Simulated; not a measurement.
# Lattice dynamics of (GaN)1(ZnO)3 [0001] superlattice, started as wurtzite, part 2 of 2

How does (GaN)1(ZnO)3 [0001] superlattice, started as wurtzite vibrate, and is this structure a minimum?

DFT PBEsol, scalar-relativistic, plane waves, PAW.

So far. Step 4 (Tight relaxation): The largest force component left is 0.19 meV/Å and the pressure is 0.000 GPa, within the tolerances set. The cell now holds 11.87 Å³/atom. The relaxed cell has a = 3.253, c = 10.368 Å (conventional setting).

The structure was built from a prototype and need not be the compound's stable phase.

## 5. Modes at Γ

The zone centre is the only wavevector solved here; it holds the modes that light can see, as far as symmetry allows. No field response is asked, since the mesh shows no gap.

input.yaml

```yaml
crystal:
  lattice:
    - [3.2527648663, 0.0, 0.0]
    - [-1.6263824332, 2.8169770068, 0.0]
    - [0.0, 0.0, 10.3678114146]
  atoms:
    - { symbol: Ga, position: [0.3333333333, 0.6666666667, 0.0127574589] }
    - { symbol: "N", position: [0.3333333333, 0.6666666667, 0.1888118604] }
    - { symbol: O, position: [0.6666666667, 0.3333333333, 0.4446653111] }
    - { symbol: O, position: [0.3333333333, 0.6666666667, 0.6912118085] }
    - { symbol: O, position: [0.6666666667, 0.3333333333, 0.9383999471] }
    - { symbol: Zn, position: [0.6666666667, 0.3333333333, 0.2458755969] }
    - { symbol: Zn, position: [0.3333333333, 0.6666666667, 0.4917394284] }
    - { symbol: Zn, position: [0.6666666667, 0.3333333333, 0.7365385888] }
kpoints:
  mp_grid: { grid: [12, 12, 4] }
hamiltonian:
  xc: pbesol
scf:
  occupations: { method: methfessel_paxton, width: 0.2 }
output:
  eigenvalues: true
phonons:
  method: dfpt
```

Run with:

```
$ dft run input.yaml --threads 4 --pin off --max-ram 14336MiB --backend cpu --events-out ev --progress --plain --runs-dir out
```

Numbers of over 12 decimals in the logs are rounded to 6 here.

Log:

```text
[...]
Crystal: 8 atoms, lattice volume = 95.000 Å³
Basis set: ecut = 420 eV, 1895 PW (Γ), exchange–correlation on 48×48×144 points (8 copies of the dense FFT grid, shifted against one another)
Bands: 44, of which v1, the nominal top of the filled ones, is band 36 counted from 1 (35 counted from 0)
Symmetry: 6 space group operations
k-points: 164 of 576 (irreducible under 2 space group operations, time reversal used)
[...]
SCF iter   1: F=—  HF=-15648.150367 eV  |F-HF|=—  |Δ(HF+E_count)|=         —  Δρ=1.58e-2  dr2=2.86e-1  ethr=1.77e-3  ⟨swp⟩=5.6  Hψ=26536  notcnv=0
[...]
SCF iter  13: F=-15648.085106 eV  HF=-15648.085106 eV  |F-HF|=1.82e-12  |Δ(HF+E_count)|=  5.46e-11  S|Δr|=    0.00e0  Δρ=1.20e-7  dr2=8.34e-12  ethr=1.00e-12  ⟨swp⟩=10.0  Hψ=39127  notcnv=0
SCF 1 converged in 13 iterations: F = -15648.085106 eV  dr2 = 8.34e-12
[...]
DFPT response loops at Γ: preconditioner auto → Kerker (q_TF=auto, 2.605 Å⁻¹) (partly filled bands, converged f_vac=0.026); β = 1.00, the filter's whole step (`scf.mixing.beta` (0.50) is not read by the response loops under this deck's `scf.mixing.preconditioner`; to damp them name `kerker` or `kerker_dos`, under which they read `scf.mixing.beta`, and type it under 1.00, their step now; both keys bind the ground state too); Broyden in place of MSR1
SCF converged after 13 iterations
[...]
Free energy (F): -15648.085106 eV
[...]
Internal energy: -15648.083111 eV  (E = F + TS)
E sigma→0 (E₀):  -15648.084607 eV
Entropy (-TS):   -0.001994 eV (-0.249 meV/atom)
Fermi energy:    9.199614 eV
[...]
--- Band table (eV; the first three rows and the last of 164) ---
  k-point 0: bands = [... 32 lower, 7.5623, 7.5623, 7.8629, 9.3511, 9.3511, 10.3465, 11.4769, 13.0950, ... 4 higher]
  k-point 1: bands = [... 32 lower, 7.5634, 7.5634, 8.3583, 9.3510, 9.3510, 10.0520, 11.6269, 13.0939, ... 4 higher]
  k-point 2: bands = [... 32 lower, 7.5646, 7.5646, 8.7788, 9.3508, 9.3508, 9.6980, 11.7445, 13.0926, ... 4 higher]
  k-point 163: bands = [... 32 lower, 5.7164, 6.5237, 6.6810, 7.0606, 12.1097, 13.1186, 13.5057, 14.4634, ... 4 higher]
--- Phonons (Γ-DFPT): 16 representative perturbations + reference, on 164 of 576 k-points (Σ response iterations 66) ---
  k mesh reduced under 2 symmetry operations, with k and −k counted as one. Each operation leaves every solved perturbation unchanged. A smaller set is not used because it would not reduce the number of displacements times k-points to solve
  ASR residual: 1.089e-4 → 0.000e0 eV/Å²; symmetrization residual: 1.947e-5 eV/Å²
  ASR residual per site (eV/Å²): 8.37e-6 6.92e-5 1.20e-5 1.09e-4 4.03e-5 3.93e-5 2.17e-5 1.60e-5
  Γ frequencies (cm⁻¹): 0.00 0.00 0.00 67.84 67.84 75.92 75.92 95.66 95.66 157.41 177.16 238.25 307.63 307.63 315.84 446.85 447.75 447.75 460.68 460.68 465.16 465.16 483.34 702.13
  non-analytic LO–TO correction: not included (Born effective charges unavailable; polar crystals: no LO–TO splitting at Γ)
```

Run time: 7.4 min. Hardware: 4 threads of Arm Neoverse V1, shared host; peak memory 2.6 GiB; 28 min of CPU time.

Numbers from this step:

```yaml
sum_rule_residual_before_enforcement: 1.09e-4 eV/Å²
point_group: 3m
highest_optical_mode_at_the_zone_centre_no_lo_to_term: 702.1 cm⁻¹
lowest_optical_zone_centre_mode: 67.84 cm⁻¹
```

Patterns of degenerate modes are one choice out of their space. The modes at Γ (shares of kinetic energy by element, %):

| mode | frequency (cm⁻¹) | symmetry | Ga % | N % | O % | Zn % |
| --- | --- | --- | --- | --- | --- | --- |
| 1 | 0.0 | acoustic | 21 | 4 | 15 | 60 |
| 2 | 0.0 | acoustic | 21 | 4 | 15 | 60 |
| 3 | 0.0 | acoustic | 21 | 4 | 15 | 60 |
| 4 | 67.8 | E | 26 | 3 | 12 | 58 |
| 5 | 67.8 | E | 26 | 3 | 12 | 58 |
| 6 | 75.9 | E | 15 | 3 | 13 | 68 |
| 7 | 75.9 | E | 15 | 3 | 13 | 68 |
| 8 | 95.7 | E | 24 | 5 | 8 | 63 |
| 9 | 95.7 | E | 24 | 5 | 8 | 63 |
| 10 | 157.4 | A1 | 26 | 5 | 5 | 63 |
| 11 | 177.2 | A1 | 3 | 0 | 8 | 89 |
| 12 | 238.2 | A1 | 23 | 2 | 9 | 66 |
| 13 | 307.6 | E | 13 | 0 | 86 | 1 |
| 14 | 307.6 | E | 13 | 0 | 86 | 1 |
| 15 | 315.8 | A1 | 9 | 0 | 78 | 12 |
| 16 | 446.9 | A1 | 0 | 0 | 93 | 7 |
| 17 | 447.8 | E | 0 | 3 | 79 | 18 |
| 18 | 447.8 | E | 0 | 3 | 79 | 18 |
| 19 | 460.7 | E | 0 | 33 | 50 | 17 |
| 20 | 460.7 | E | 0 | 33 | 50 | 17 |
| 21 | 465.2 | E | 0 | 48 | 37 | 15 |
| 22 | 465.2 | E | 0 | 48 | 37 | 15 |
| 23 | 483.3 | A1 | 7 | 0 | 90 | 2 |
| 24 | 702.1 | A1 | 10 | 88 | 1 | 0 |

Displacements in mode 4 (67.8 cm⁻¹), the largest set to 1:
```
Ga1 -0.09  1.00  0.00
N2  -0.07  0.79  0.00
O3   0.07 -0.80  0.00
O4   0.08 -0.91  0.00
O5  -0.07  0.77  0.00
Zn6 -0.08  0.83  0.00
Zn7  0.08 -0.87  0.00
Zn8  0.09 -0.97  0.00
```

Displacements in mode 9 (95.7 cm⁻¹), the largest set to 1:
```
Ga1  0.00 -0.85  0.00
N2   0.00  0.89  0.00
O3   0.00 -0.66  0.00
O4   0.00  0.56  0.00
O5   0.00 -0.58  0.00
Zn6  0.00  1.00  0.00
Zn7  0.00 -0.77  0.00
Zn8  0.00  0.65  0.00
```

Before it was imposed, the acoustic sum rule was missed by 1.1e-4 eV/Å². Small misses are needed for a sound result but don't prove that mesh and cutoff are converged. The lowest optical mode is real, 67.8 cm⁻¹.

## 6. Another isotope, element Ga, natural mass 69.723 amu

An isotope changes the mass and not the force constants, so no new electronic calculation is needed; the shifts show which modes move this element.

The same force constants with the mass of Ga changed from 69.723 to 70.925 u (phonopy, no LO-TO term). Both lists are sorted by frequency; levels can cross, so a row need not hold one and the same mode. Modes under 3 cm⁻¹ are left out. Isotope shifts, by row:

| q | rank | natural mass (cm⁻¹) | changed mass (cm⁻¹) |
| --- | --- | --- | --- |
| 0 0 0 | 4 | 67.84 | 67.68 |
| 0 0 0 | 5 | 67.84 | 67.68 |
| 0 0 0 | 6 | 75.92 | 75.82 |
| 0 0 0 | 7 | 75.92 | 75.82 |
| 0 0 0 | 8 | 95.66 | 95.47 |
| 0 0 0 | 9 | 95.66 | 95.47 |
| 0 0 0 | 10 | 157.4 | 157.1 |
| 0 0 0 | 11 | 177.2 | 177.1 |
| 0 0 0 | 12 | 238.2 | 237.8 |
| 0 0 0 | 13 | 307.6 | 307.3 |
| 0 0 0 | 14 | 307.6 | 307.3 |
| 0 0 0 | 15 | 315.8 | 315.6 |
| 0 0 0 | 16 | 446.9 | 446.9 |
| 0 0 0 | 17 | 447.8 | 447.8 |
| 0 0 0 | 18 | 447.8 | 447.8 |
| 0 0 0 | 19 | 460.7 | 460.7 |
| 0 0 0 | 20 | 460.7 | 460.7 |
| 0 0 0 | 21 | 465.2 | 465.2 |
| 0 0 0 | 22 | 465.2 | 465.2 |
| 0 0 0 | 23 | 483.3 | 483.1 |
| 0 0 0 | 24 | 702.1 | 701.5 |

A mode of this element alone would shift by -0.85 %. The highest zone-centre frequency without the field goes from 702.1 to 701.5 cm⁻¹ (-0.1 %). The product of the frequency ratios over all optical modes at Γ is 0.980; the product rule, (m/m′)^(3k/2) (M′/M)^(3/2) with k = 1 such atoms and M the mass of the cell, gives 0.980.

## 7. Isotope substitution, element N, natural mass 14.007 amu

The same for N, from 14.01 to 15.00 u.

The same force constants with the mass of N changed from 14.007 to 15.000 u (phonopy, no LO-TO term). Both lists are sorted by frequency; levels can cross, so a row need not hold one and the same mode. Modes under 3 cm⁻¹ are left out. Isotope shifts, by row:

| q | rank | natural mass (cm⁻¹) | changed mass (cm⁻¹) |
| --- | --- | --- | --- |
| 0 0 0 | 4 | 67.84 | 67.76 |
| 0 0 0 | 5 | 67.84 | 67.76 |
| 0 0 0 | 6 | 75.92 | 75.84 |
| 0 0 0 | 7 | 75.92 | 75.84 |
| 0 0 0 | 8 | 95.66 | 95.48 |
| 0 0 0 | 9 | 95.66 | 95.48 |
| 0 0 0 | 10 | 157.4 | 157.1 |
| 0 0 0 | 11 | 177.2 | 177.2 |
| 0 0 0 | 12 | 238.2 | 238.1 |
| 0 0 0 | 13 | 307.6 | 307.6 |
| 0 0 0 | 14 | 307.6 | 307.6 |
| 0 0 0 | 15 | 315.8 | 315.8 |
| 0 0 0 | 16 | 446.9 | 446.1 |
| 0 0 0 | 17 | 447.8 | 446.1 |
| 0 0 0 | 18 | 447.8 | 446.9 |
| 0 0 0 | 19 | 460.7 | 451.5 |
| 0 0 0 | 20 | 460.7 | 451.5 |
| 0 0 0 | 21 | 465.2 | 462.9 |
| 0 0 0 | 22 | 465.2 | 462.9 |
| 0 0 0 | 23 | 483.3 | 483.3 |
| 0 0 0 | 24 | 702.1 | 681.4 |

A mode of this element alone would shift by -3.37 %. The highest zone-centre frequency without the field goes from 702.1 to 681.4 cm⁻¹ (-2.9 %). The product of the frequency ratios over all optical modes at Γ is 0.906; the product rule, (m/m′)^(3k/2) (M′/M)^(3/2) with k = 1 such atoms and M the mass of the cell, gives 0.906.

## 8. Isotope substitution, element O, natural mass 15.999 amu

The same for O, from 16.00 to 18.00 u.

The same force constants with the mass of O changed from 15.999 to 17.999 u (phonopy, no LO-TO term). Both lists are sorted by frequency; levels can cross, so a row need not hold one and the same mode. Modes under 3 cm⁻¹ are left out. Isotope shifts, by row:

| q | rank | natural mass (cm⁻¹) | changed mass (cm⁻¹) |
| --- | --- | --- | --- |
| 0 0 0 | 4 | 67.84 | 67.32 |
| 0 0 0 | 5 | 67.84 | 67.32 |
| 0 0 0 | 6 | 75.92 | 75.28 |
| 0 0 0 | 7 | 75.92 | 75.28 |
| 0 0 0 | 8 | 95.66 | 95.17 |
| 0 0 0 | 9 | 95.66 | 95.17 |
| 0 0 0 | 10 | 157.4 | 156.9 |
| 0 0 0 | 11 | 177.2 | 176.3 |
| 0 0 0 | 12 | 238.2 | 236.8 |
| 0 0 0 | 13 | 307.6 | 292.6 |
| 0 0 0 | 14 | 307.6 | 292.6 |
| 0 0 0 | 15 | 315.8 | 301.9 |
| 0 0 0 | 16 | 446.9 | 423.1 |
| 0 0 0 | 17 | 447.8 | 427.2 |
| 0 0 0 | 18 | 447.8 | 427.2 |
| 0 0 0 | 19 | 460.7 | 440.4 |
| 0 0 0 | 20 | 460.7 | 440.4 |
| 0 0 0 | 21 | 465.2 | 458.5 |
| 0 0 0 | 22 | 465.2 | 463 |
| 0 0 0 | 23 | 483.3 | 463 |
| 0 0 0 | 24 | 702.1 | 701.6 |

A mode of this element alone would shift by -5.72 %. The highest zone-centre frequency without the field goes from 702.1 to 701.6 cm⁻¹ (-0.1 %). The product of the frequency ratios over all optical modes at Γ is 0.605; the product rule, (m/m′)^(3k/2) (M′/M)^(3/2) with k = 3 such atoms and M the mass of the cell, gives 0.605.

## 9. Another isotope, element Zn, natural mass 65.38 amu

The same for Zn, from 65.38 to 67.92 u.

The same force constants with the mass of Zn changed from 65.380 to 67.925 u (phonopy, no LO-TO term). Both lists are sorted by frequency; levels can cross, so a row need not hold one and the same mode. Modes under 3 cm⁻¹ are left out. Isotope shifts, by row:

| q | rank | natural mass (cm⁻¹) | changed mass (cm⁻¹) |
| --- | --- | --- | --- |
| 0 0 0 | 4 | 67.84 | 67.07 |
| 0 0 0 | 5 | 67.84 | 67.07 |
| 0 0 0 | 6 | 75.92 | 74.93 |
| 0 0 0 | 7 | 75.92 | 74.93 |
| 0 0 0 | 8 | 95.66 | 94.53 |
| 0 0 0 | 9 | 95.66 | 94.53 |
| 0 0 0 | 10 | 157.4 | 155.5 |
| 0 0 0 | 11 | 177.2 | 174.2 |
| 0 0 0 | 12 | 238.2 | 235.3 |
| 0 0 0 | 13 | 307.6 | 307.6 |
| 0 0 0 | 14 | 307.6 | 307.6 |
| 0 0 0 | 15 | 315.8 | 315.1 |
| 0 0 0 | 16 | 446.9 | 446.2 |
| 0 0 0 | 17 | 447.8 | 446.2 |
| 0 0 0 | 18 | 447.8 | 446.3 |
| 0 0 0 | 19 | 460.7 | 459.2 |
| 0 0 0 | 20 | 460.7 | 459.2 |
| 0 0 0 | 21 | 465.2 | 463.8 |
| 0 0 0 | 22 | 465.2 | 463.8 |
| 0 0 0 | 23 | 483.3 | 483.1 |
| 0 0 0 | 24 | 702.1 | 702.1 |

A mode of this element alone would shift by -1.89 %. The highest zone-centre frequency without the field goes from 702.1 to 702.1 cm⁻¹ (-0.0 %). The product of the frequency ratios over all optical modes at Γ is 0.871; the product rule, (m/m′)^(3k/2) (M′/M)^(3/2) with k = 3 such atoms and M the mass of the cell, gives 0.872.

## 10. What came out

```
space group after relaxation (within 0.01 Å)            : P3m1
volume per atom                                         : 11.9 Å³
electronic character                                    : no gap on this mesh
highest optical mode at the zone centre (no LO-TO term) : 702 cm⁻¹
lowest optical zone-centre mode                         : 67.8 cm⁻¹
imaginary modes at Γ (the only wavevector solved)       : none
```

The structure is stable against zone-centre distortions, since no mode there is imaginary; other wavevectors were not solved, so zone-boundary instabilities are untested. The optical modes at Γ span 68 to 702 cm⁻¹. No dispersion was computed. The highest mode in this list at Γ, 702.1 cm⁻¹, is mostly motion of N (88 % of the kinetic energy). With no gap, or one that is small against the smearing, the frequencies hang on the k mesh and the smearing, most of all near Kohn anomalies. A semilocal functional can close a gap that the real compound would have, so the metallic treatment may be an artefact of the level. The starting cell was built on a prototype and not taken from a measurement, so the phase need not exist. These are harmonic frequencies at zero temperature: anharmonic shifts, linewidths and thermal expansion are left out.

[Logs are printed without paths, hosts, clocks, repeated set-up lines and the standing remarks that a program may print on its own settings, such as how far it seeks lower states.]

[Hosts, paths, dates, database ids (printed as entryN), source tags and the programs' standing remarks are cut or masked in the printed files.]
